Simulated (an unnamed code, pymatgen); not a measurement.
# What does BaLiGe look like in a diffractometer?

Space group P-6m2 (no. 187), a = 4.9654 Å, c = 3.9989 Å.

| site | atom | x | y | z |
| --- | --- | --- | --- | --- |
| 1e | Ba | 2/3 | 1/3 | 0 |
| 1d | Ge | 1/3 | 2/3 | 1/2 |
| 1b | Li | 0 | 0 | 1/2 |

The structure is made up (other elements in a known structure type) and was relaxed with DFT (PBE) in that symmetry; it need not be stable.

Predict the lines for Cu Kα1 X-rays, λ = 1.54056 Å, 10° to 95° (lines of intensity 1 or more), with isotropic B of 0.26 Å² (Ba), 0.3 Å² (Ge) and 0.38 Å² (Li).

```csv
2θ (°),d (Å),I,hkl
20.638,4.3001,47.9,100
22.212,3.9989,2.9,001
30.501,2.9284,100.0,101
36.150,2.4827,42.5,110
41.987,2.1501,7.4,200
42.839,2.1092,3.0,111
45.317,1.9995,7.3,002
48.003,1.8937,27.3,201
50.282,1.8131,8.6,102
56.580,1.6253,6.0,210
59.293,1.5572,19.2,112
61.538,1.5057,25.3,211
63.482,1.4642,4.2,202
65.012,1.4334,7.2,300
74.456,1.2732,7.1,103
75.288,1.2612,5.1,212
76.709,1.2413,4.4,220
80.460,1.1926,2.1,310
82.784,1.1650,7.2,302
84.749,1.1429,10.0,311
85.673,1.1329,4.9,203
93.837,1.0546,5.5,222
```

The strongest lines are 101 at 30.50°, 100 at 20.64° and 110 at 36.15°. These are simulated lines (pymatgen; kinematic powder X-ray diffraction, neutral independent atoms without anomalous dispersion, Lorentz-polarisation factor of an unpolarised beam without monochromator).

Intensity goes as |F|² × multiplicity × Lorentz-polarisation factor, with F = Σ f exp(−B s²) × Σ exp 2πi(hx + ky + lz) over the elements, s = sin θ/λ (f in electrons):

| hkl | s (Å⁻¹) | Ba: f·T × phase sum | Ge: f·T × phase sum | Li: f·T × phase sum | abs F | m | LP | I |
| --- | --- | --- | --- | --- | --- | --- | --- | --- |
| 101 | 0.171 | 46.15 × (-0.50-0.87i) | 26.46 × (0.50-0.87i) | 1.80 × (-1.00) | 64.0 | 12 | 26.1 | 100.0 |
| 100 | 0.116 | 49.90 × (-0.50-0.87i) | 28.76 × (-0.50+0.87i) | 2.08 × (1.00) | 41.5 | 6 | 59.4 | 47.9 |
| 210 | 0.308 | 37.32 × (-0.50-0.87i) | 21.23 × (-0.50+0.87i) | 1.46 × (1.00) | 31.1 | 12 | 6.6 | 6.0 |

For 101, |F| is 86 % of what all atoms in phase would give; for 210 it is 52 %.

Predict the lines for neutrons of λ = 2.52 Å, 10° to 80° (lines of intensity 2 or more), with no thermal factor.

```tsv
2θ (°)	d (Å)	I	hkl
34.077	4.3001	56.7	100
50.970	2.9284	100.0	101
60.997	2.4827	33.8	110
71.751	2.1501	16.7	200
78.125	1.9995	8.1	002
```

The strongest lines are 101 at 50.97°, 100 at 34.08° and 110 at 61.00°. Calculated with pymatgen: kinematic powder neutron diffraction, constant wavelength, bound coherent scattering lengths of natural elements, Lorentz factor 1/(sin² θ cos θ), nuclear scattering alone.

Intensity goes as |F|² × multiplicity × Lorentz factor, with F = Σ b exp(−B s²) × Σ exp 2πi(hx + ky + lz) over the elements, s = sin θ/λ (b in fm):

| hkl | s (Å⁻¹) | Ba: b·T × phase sum | Ge: b·T × phase sum | Li: b·T × phase sum | abs F | m | L | I |
| --- | --- | --- | --- | --- | --- | --- | --- | --- |
| 101 | 0.171 | 5.07 × (-0.50-0.87i) | 8.19 × (0.50-0.87i) | -1.90 × (-1.00) | 12.0 | 12 | 6.0 | 100.0 |
| 100 | 0.116 | 5.07 × (-0.50-0.87i) | 8.19 × (-0.50+0.87i) | -1.90 × (1.00) | 8.9 | 6 | 12.2 | 56.7 |
| 200 | 0.233 | 5.07 × (-0.50+0.87i) | 8.19 × (-0.50-0.87i) | -1.90 × (1.00) | 8.9 | 6 | 3.6 | 16.7 |

For 101, |F| is 79 % of what all atoms in phase would give; for 100 it is 59 %.

Scattering powers: Ba Z = 56, b = 5.07 fm, Ge Z = 32, b = 8.185 fm and Li Z = 3, b = -1.9 fm. Li scatters neutrons with a negative length.

Run times and hardware (BaLiGe), all on 4 threads of Intel Xeon Platinum 8375C at 2.90GHz (Ice Lake), shared host:

| program | run | level | atoms | k-mesh | cutoff | wall time |
| --- | --- | --- | --- | --- | --- | --- |
| pymatgen | X-ray powder pattern | – | – | – | – | 1.6 s |
| pymatgen | neutron powder pattern | – | – | – | – | 1.9 s |
| unnamed code | cell relaxation | PBE | 3 | 6×6×7 | 420 eV | 7.1 s |

[Logs are printed without paths, hosts, clocks, repeated set-up lines and the standing remarks that a program may print on its own settings, such as how far it seeks lower states.]

[A formula made up here can match a known compound.]
